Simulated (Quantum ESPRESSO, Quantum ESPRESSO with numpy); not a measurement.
# Calculated records

```xyz
2
Lattice="0.000 2.929 2.929 2.929 0.000 2.929 2.929 2.929 0.000" Properties=species:S:1:pos:R:3 pbc="T T T" subject="Carriers in InP" method="DFT PBEsol, scalar-relativistic, plane waves, GBRV ultrasoft pseudopotentials" program="Quantum ESPRESSO 7.5 and Quantum ESPRESSO with numpy post-processing" settings_of_one_run="cutoff 40 Ry, 10×10×10 k-mesh, fixed occupations, SCF threshold 1.00e-11 Ry" cost="6 runs, 58 s in all on 4 MPI ranks of Intel Xeon Platinum 8488C (Sapphire Rapids), shared host (the runs of this entry)" notes="The valence top is 3-fold degenerate, so holes have several branches whose masses depend on direction. Spin–orbit coupling, left out here, would split a branch off, which lowers the hole density of states and the p-type Seebeck coefficient. Semilocal functionals usually give gaps that are too small, and light masses that are too light along with them. Spin–orbit coupling is left out, which can shift and split bands of the heavier elements." gap="0.597 eV, direct" valence_band_maximum="Γ" conduction_band_minimum="Γ" electron_masses_m="0.0476, 0.0476, 0.0476" hole_masses_along_100_from_the_top_branch_down_m="0.422, 0.422, 0.0474" hole_masses_along_111_from_the_top_branch_down_m="0.951, 0.951, 0.0422" seebeck_coefficient_at_300_k_p_type_1e19_cm_minus3_x_y_z="358, 358, 358 µV/K"
In    0.000    0.000    0.000
P     1.465    1.465    1.465
```

[Launcher and loader lines and one remark on files are left out of these logs.]

[Logs are printed without paths, hosts, clocks, repeated set-up lines and the standing remarks that a program may print on its own settings, such as how far it seeks lower states.]

[Hosts, paths, dates, database ids (printed as entryN), source tags and the programs' standing remarks are cut or masked in the printed files.]
